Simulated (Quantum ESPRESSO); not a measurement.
# GeBr2 (invented, fluorite type): band edges, effective masses and transport, part 2 of 5

Wanted: the gap, valleys, effective masses and constant-relaxation-time transport of GeBr2 (invented, fluorite type).

Quantum ESPRESSO 7.5; DFT PBE, scalar-relativistic, plane waves, PseudoDojo norm-conserving pseudopotentials.

So far, gap on the ground-state mesh (eV): step 2 (a first look on a coarse mesh) 1.45.

## (3) Relaxation

Gaps and masses hang on the geometry, which is therefore relaxed at this level first.

relax.in

```
&control
   calculation = 'vc-relax'
   prefix = 'x'
   outdir = './tmp'
   pseudo_dir = './pseudo'
   tprnfor = .true.
   tstress = .true.
   forc_conv_thr = 2.0d-05
   etot_conv_thr = 1.0d-07
   nstep = 40
/
&system
   ibrav = 0
   nat = 3
   ntyp = 2
   ecutwfc = 78.0
   occupations = 'fixed'
   nbnd = 16
/
&electrons
   conv_thr = 1.0d-11
   mixing_beta = 0.7
   electron_maxstep = 100
/
&ions
/
&cell
   press_conv_thr = 0.1
/
ATOMIC_SPECIES
 Ge     72.6300  Ge.upf
 Br     79.9040  Br.upf
CELL_PARAMETERS angstrom
     0.000000000    3.230390000    3.230390000
     3.230390000    0.000000000    3.230390000
     3.230390000    3.230390000    0.000000000
ATOMIC_POSITIONS crystal
 Ge     0.000000000   0.000000000   0.000000000
 Br     0.250000000   0.250000000   0.250000000
 Br     0.750000000   0.750000000   0.750000000
K_POINTS automatic
 6 6 6 0 0 0
```

Launch:

```
$ OMP_NUM_THREADS=1 mpirun -n 4 pw.x -nk 4 -in relax.in > relax.out
```

Output:

```text
[banner, memory and clock lines left out]
Program PWSCF v.7.5

     Message from routine setup:
     using ibrav=0 with symmetry is DISCOURAGED, use correct ibrav instead

     G-vector sticks info

     bravais-lattice index     =            0
     lattice parameter (alat)  =       8.6331  a.u.
     unit-cell volume          =     454.9791 (a.u.)^3
     number of atoms/cell      =            3
     number of atomic types    =            2
     number of electrons       =        28.00
     number of Kohn-Sham states=           16
     kinetic-energy cutoff     =      78.0000  Ry
     charge density cutoff     =     312.0000  Ry
     scf convergence threshold =      1.0E-11
     mixing beta               =       0.7000
     number of iterations used =            8  plain     mixing
     energy convergence thresh.=      1.0E-07
     force convergence thresh. =      2.0E-05
     press convergence thresh. =      1.0E-01
     Exchange-correlation= PBE
                           (   1   4   3   4   0   0   0)
     nstep                     =           40

     celldm(1)=   8.633141  celldm(2)=   0.000000  celldm(3)=   0.000000
     celldm(4)=   0.000000  celldm(5)=   0.000000  celldm(6)=   0.000000

     crystal axes: (cart. coord. in units of alat)
               a(1) = (   0.000000   0.707107   0.707107 )
               a(2) = (   0.707107   0.000000   0.707107 )
               a(3) = (   0.707107   0.707107   0.000000 )

     reciprocal axes: (cart. coord. in units 2 pi/alat)
               b(1) = ( -0.707107  0.707107  0.707107 )
               b(2) = (  0.707107 -0.707107  0.707107 )
               b(3) = (  0.707107  0.707107 -0.707107 )

     PseudoPot. # 1 for Ge read from file:
     ./pseudo/Ge.upf
     Pseudo is Norm-conserving + core correction, Zval = 14.0
     Using radial grid of 1560 points,  6 beta functions with:
                l(1) =   0
                l(2) =   0
                l(3) =   1
                l(4) =   1
                l(5) =   2
                l(6) =   2

     PseudoPot. # 2 for Br read from file:
     ./pseudo/Br.upf
     Pseudo is Norm-conserving + core correction, Zval =  7.0
     Using radial grid of 1098 points,  6 beta functions with:
                l(1) =   0
                l(2) =   0
                l(3) =   1
                l(4) =   1
                l(5) =   2
                l(6) =   2

     atomic species   valence    mass     pseudopotential
     Ge               14.00    72.63000     Ge( 1.00)
     Br                7.00    79.90400     Br( 1.00)

     48 Sym. Ops., with inversion, found

   Cartesian axes

     site n.     atom                  positions (alat units)
         1        Ge     tau(   1) = (   0.0000000   0.0000000   0.0000000  )
         2        Br     tau(   2) = (   0.3535534   0.3535534   0.3535534  )
         3        Br     tau(   3) = (   1.0606602   1.0606602   1.0606602  )

     number of k points=    16
                       cart. coord. in units 2pi/alat
        k(    1) = (   0.0000000   0.0000000   0.0000000), wk =   0.0092593
        k(    2) = (   0.1178511   0.1178511  -0.1178511), wk =   0.0740741
        k(    3) = (   0.2357023   0.2357023  -0.2357023), wk =   0.0740741
        k(    4) = (  -0.3535534  -0.3535534   0.3535534), wk =   0.0370370
        k(    5) = (   0.2357023   0.0000000  -0.0000000), wk =   0.0555556
        k(    6) = (   0.3535534   0.1178511  -0.1178511), wk =   0.2222222
        k(    7) = (  -0.2357023  -0.4714045   0.4714045), wk =   0.2222222
        k(    8) = (  -0.1178511  -0.3535534   0.3535534), wk =   0.2222222
        k(    9) = (   0.0000000  -0.2357023   0.2357023), wk =   0.1111111
        k(   10) = (   0.4714045   0.0000000  -0.0000000), wk =   0.0555556
        k(   11) = (  -0.1178511  -0.5892557   0.5892557), wk =   0.2222222
        k(   12) = (  -0.0000000  -0.4714045   0.4714045), wk =   0.1111111
        k(   13) = (  -0.7071068   0.0000000   0.0000000), wk =   0.0277778
        k(   14) = (  -0.2357023  -0.4714045   0.7071068), wk =   0.2222222
        k(   15) = (  -0.1178511  -0.3535534   0.5892557), wk =   0.2222222
        k(   16) = (  -0.7071068   0.2357023   0.0000000), wk =   0.1111111

     Dense  grid:    42255 G-vectors     FFT dimensions: (  50,  50,  50)

     Initial potential from superposition of free atoms

     starting charge      27.9991, renormalised to      28.0000
     Starting wfcs are   17 randomized atomic wfcs

     per-process dynamical memory:    38.6 Mb

     Self-consistent Calculation

     iteration #  1     ecut=    78.00 Ry     beta= 0.70
     Davidson diagonalization with overlap
     ethr =  1.00E-02,  avg # of iterations =  2.2

     Threshold (ethr) on eigenvalues was too large:
     Diagonalizing with lowered threshold

     Davidson diagonalization with overlap
     ethr =  2.03E-04,  avg # of iterations =  3.8

     total energy              =    -241.58949800 Ry
     estimated scf accuracy    <       0.05147590 Ry

     iteration #  2     ecut=    78.00 Ry     beta= 0.70
     Davidson diagonalization with overlap
     ethr =  1.84E-04,  avg # of iterations =  2.9

     total energy              =    -241.60479521 Ry
     estimated scf accuracy    <       0.01743195 Ry

     iteration #  3     ecut=    78.00 Ry     beta= 0.70
     Davidson diagonalization with overlap
     ethr =  6.23E-05,  avg # of iterations =  2.1

     total energy              =    -241.60822583 Ry
     estimated scf accuracy    <       0.00018608 Ry

     iteration #  4     ecut=    78.00 Ry     beta= 0.70
     Davidson diagonalization with overlap
     ethr =  6.65E-07,  avg # of iterations =  6.5

     total energy              =    -241.60828124 Ry
     estimated scf accuracy    <       0.00005955 Ry

     iteration #  5     ecut=    78.00 Ry     beta= 0.70
     Davidson diagonalization with overlap
     ethr =  2.13E-07,  avg # of iterations =  2.2

     total energy              =    -241.60829165 Ry
     estimated scf accuracy    <       0.00000093 Ry

     iteration #  6     ecut=    78.00 Ry     beta= 0.70
     Davidson diagonalization with overlap
     ethr =  3.32E-09,  avg # of iterations =  4.6

     total energy              =    -241.60829229 Ry
     estimated scf accuracy    <       0.00000010 Ry

     iteration #  7     ecut=    78.00 Ry     beta= 0.70
     Davidson diagonalization with overlap
     ethr =  3.40E-10,  avg # of iterations =  2.2

     total energy              =    -241.60829230 Ry
     estimated scf accuracy    <          4.4E-09 Ry

     iteration #  8     ecut=    78.00 Ry     beta= 0.70
     Davidson diagonalization with overlap
[...]
crystal axes: (cart. coord. in units of alat)
               a(1) = (  -0.000000   0.758554   0.758554 )
               a(2) = (   0.758554  -0.000000   0.758554 )
               a(3) = (   0.758554   0.758554   0.000000 )

     reciprocal axes: (cart. coord. in units 2 pi/alat)
               b(1) = ( -0.659149  0.659149  0.659149 )
               b(2) = (  0.659149 -0.659149  0.659149 )
               b(3) = (  0.659149  0.659149 -0.659149 )

     PseudoPot. # 1 for Ge read from file:
     ./pseudo/Ge.upf
     Pseudo is Norm-conserving + core correction, Zval = 14.0
     Using radial grid of 1560 points,  6 beta functions with:
                l(1) =   0
                l(2) =   0
                l(3) =   1
                l(4) =   1
                l(5) =   2
                l(6) =   2

     PseudoPot. # 2 for Br read from file:
     ./pseudo/Br.upf
     Pseudo is Norm-conserving + core correction, Zval =  7.0
     Using radial grid of 1098 points,  6 beta functions with:
                l(1) =   0
                l(2) =   0
                l(3) =   1
                l(4) =   1
                l(5) =   2
                l(6) =   2

     atomic species   valence    mass     pseudopotential
     Ge               14.00    72.63000     Ge( 1.00)
     Br                7.00    79.90400     Br( 1.00)

     48 Sym. Ops., with inversion, found

   Cartesian axes

     site n.     atom                  positions (alat units)
         1        Ge     tau(   1) = (  -0.0000000  -0.0000000   0.0000000  )
         2        Br     tau(   2) = (   0.3792769   0.3792769   0.3792769  )
         3        Br     tau(   3) = (   1.1378306   1.1378306   1.1378306  )

     number of k points=    16
                       cart. coord. in units 2pi/alat
[...]
k(    9) = (   0.0000000  -0.2197164   0.2197164), wk =   0.1111111
        k(   10) = (   0.4394327  -0.0000000   0.0000000), wk =   0.0555556
        k(   11) = (  -0.1098582  -0.5492909   0.5492909), wk =   0.2222222
        k(   12) = (   0.0000000  -0.4394327   0.4394327), wk =   0.1111111
        k(   13) = (  -0.6591491   0.0000000  -0.0000000), wk =   0.0277778
        k(   14) = (  -0.2197164  -0.4394327   0.6591491), wk =   0.2222222
        k(   15) = (  -0.1098582  -0.3295745   0.5492909), wk =   0.2222222
        k(   16) = (  -0.6591491   0.2197164  -0.0000000), wk =   0.1111111

     Dense  grid:    52201 G-vectors     FFT dimensions: (  54,  54,  54)

     Initial potential from superposition of free atoms

     starting charge      27.9991, renormalised to      28.0000
     Starting wfcs are   17 randomized atomic wfcs

     per-process dynamical memory:    46.2 Mb

     Self-consistent Calculation

[...]
total energy              =    -241.65849762 Ry
[...]
iteration #  7     ecut=    78.00 Ry     beta= 0.70
     Davidson diagonalization with overlap
     ethr =  1.57E-08,  avg # of iterations =  1.9

     total energy              =    -241.65849783 Ry
     estimated scf accuracy    <       0.00000039 Ry

     iteration #  8     ecut=    78.00 Ry     beta= 0.70
     Davidson diagonalization with overlap
     ethr =  1.40E-09,  avg # of iterations =  3.8

     total energy              =    -241.65849799 Ry
     estimated scf accuracy    <       0.00000003 Ry

     iteration #  9     ecut=    78.00 Ry     beta= 0.70
     Davidson diagonalization with overlap
     ethr =  1.20E-10,  avg # of iterations =  2.1

     total energy              =    -241.65849799 Ry
     estimated scf accuracy    <          2.1E-09 Ry

     iteration # 10     ecut=    78.00 Ry     beta= 0.70
     Davidson diagonalization with overlap
     ethr =  7.53E-12,  avg # of iterations =  3.9

     total energy              =    -241.65849799 Ry
     estimated scf accuracy    <          3.7E-10 Ry

     iteration # 11     ecut=    78.00 Ry     beta= 0.70
     Davidson diagonalization with overlap
     ethr =  1.32E-12,  avg # of iterations =  1.5

     total energy              =    -241.65849799 Ry
     estimated scf accuracy    <          7.7E-11 Ry

     iteration # 12     ecut=    78.00 Ry     beta= 0.70
     Davidson diagonalization with overlap
     ethr =  2.74E-13,  avg # of iterations =  3.3

     total energy              =    -241.65849799 Ry
     estimated scf accuracy    <          7.5E-12 Ry

     iteration # 13     ecut=    78.00 Ry     beta= 0.70
     Davidson diagonalization with overlap
     ethr =  1.00E-13,  avg # of iterations =  1.1

     total energy              =    -241.65849799 Ry
     estimated scf accuracy    <          5.0E-13 Ry

     iteration # 14     ecut=    78.00 Ry     beta= 0.70
     Davidson diagonalization with overlap
     ethr =  1.00E-13,  avg # of iterations =  1.0

     End of self-consistent calculation

          k = 0.0000 0.0000 0.0000 (  6423 PWs)   bands (ev):

[...]
k = 0.1099 0.1099-0.1099 (  6531 PWs)   bands (ev):

[...]
k = 0.2197 0.2197-0.2197 (  6495 PWs)   bands (ev):

[...]
k =-0.3296-0.3296 0.3296 (  6550 PWs)   bands (ev):

[...]
k = 0.2197-0.0000 0.0000 (  6527 PWs)   bands (ev):

[...]
k = 0.3296 0.1099-0.1099 (  6518 PWs)   bands (ev):

[...]
k =-0.2197-0.4394 0.4394 (  6523 PWs)   bands (ev):

[...]
k =-0.1099-0.3296 0.3296 (  6527 PWs)   bands (ev):

[...]
k = 0.0000-0.2197 0.2197 (  6529 PWs)   bands (ev):

[...]
k = 0.4394-0.0000 0.0000 (  6518 PWs)   bands (ev):

[...]
k =-0.1099-0.5493 0.5493 (  6543 PWs)   bands (ev):

[...]
k = 0.0000-0.4394 0.4394 (  6557 PWs)   bands (ev):

[...]
k =-0.6591 0.0000-0.0000 (  6526 PWs)   bands (ev):

   -20.0451 -20.0447 -20.0413 -20.0394 -20.0394  -9.5219  -9.0391  -3.2123
     0.5989   0.5989   2.7918   4.1241   4.1241   4.5273   6.5815   8.8829

          k =-0.2197-0.4394 0.6591 (  6552 PWs)   bands (ev):

   -20.0450 -20.0449 -20.0407 -20.0399 -20.0396  -9.5838  -9.0727  -2.8305
     0.7362   1.4154   2.3409   3.4876   3.6174   4.0535   7.3084   8.1416

          k =-0.1099-0.3296 0.5493 (  6542 PWs)   bands (ev):

   -20.0450 -20.0449 -20.0404 -20.0402 -20.0395  -9.3162  -9.3053  -3.0503
     0.5580   1.8266   1.9043   3.5153   3.9120   4.0605   8.1381   8.1513

          k =-0.6591 0.2197-0.0000 (  6574 PWs)   bands (ev):

   -20.0451 -20.0448 -20.0408 -20.0399 -20.0394  -9.4108  -9.1703  -3.1931
     0.3957   1.2265   2.8151   3.1749   4.2097   4.4294   7.5746   8.3289

     highest occupied, lowest unoccupied level (ev):     4.5273    6.3777

!    total energy              =    -241.65849799 Ry
     estimated scf accuracy    <          2.3E-15 Ry

     The total energy is the sum of the following terms:
     one-electron contribution =    -112.67335282 Ry
     hartree contribution      =      70.31194672 Ry
     xc contribution           =     -64.22434279 Ry
     ewald contribution        =    -135.07274910 Ry

     convergence has been achieved in  14 iterations

     Forces acting on atoms (cartesian axes, Ry/au):

     atom    1 type  1   force =    -0.00000000   -0.00000000   -0.00000000
     atom    2 type  2   force =     0.00000000   -0.00000000   -0.00000000
     atom    3 type  2   force =    -0.00000000    0.00000000    0.00000000

     Total force =     0.000000     Total SCF correction =     0.000000

     Computing stress (Cartesian axis) and pressure

          total   stress  (Ry/bohr**3)                   (kbar)     P=       11.39
   0.00007741  -0.00000000  -0.00000000           11.39       -0.00       -0.00
  -0.00000000   0.00007741   0.00000000           -0.00       11.39        0.00
  -0.00000000   0.00000000   0.00007741           -0.00        0.00       11.39

     XML data file, charge density, pseudopotentials, collected wavefunctions
```

The job ended after 50 s (4 MPI ranks of Arm Neoverse V2, shared host; peak memory 0.11 GiB; 3.3 min of CPU time).

The steps of the relaxation:

```tsv
step	energy less that of the first step (eV)	largest force (eV/Å)	volume (Å³)
1	0.0000	0.0000	67.42
2	-0.3838	0.0000	72.70
3	-0.6060	0.0000	78.82
4	-0.6497	0.0000	82.98
5	-0.6498	0.0000	83.23
6	-0.6498	0.0000	83.23
7	-0.6831	0.0000	83.23
```

```tsv
conventional cell, symmetrised	before	after	change
a (Å)	6.461	6.931	+7.3 %
b (Å)	6.461	6.931	+7.3 %
c (Å)	6.461	6.931	+7.3 %
volume (Å³/atom)	22.47	27.74	+23.5 %
```

Final coordinates:

```xyz
3
Lattice="0.0000 3.4654 3.4654 3.4654 0.0000 3.4654 3.4654 3.4654 0.0000" Properties=species:S:1:pos:R:3 pbc="T T T"
Ge    0.0000    0.0000    0.0000
Br    1.7327    1.7327    1.7327
Br    5.1981    5.1981    5.1981
```

This step gave:

| Quantity | Value |
| --- | --- |
| free energy | -3287.9314 eV |
| energy per atom | -1095.9771 eV |
| volume per atom | 27.74 Å³ |
| pressure | 1.139 GPa |
| gap on the ground-state mesh | 1.850 eV |

The cell grew by 23.5 % in volume.

(Part 2 of 5 ends here.)

[Launcher and loader lines and one remark on files are left out of these logs.]

[Logs are printed without paths, hosts, clocks, repeated set-up lines and the standing remarks that a program may print on its own settings, such as how far it seeks lower states.]

[Hosts, paths, dates, database ids (printed as entryN), source tags and the programs' standing remarks are cut or masked in the printed files.]
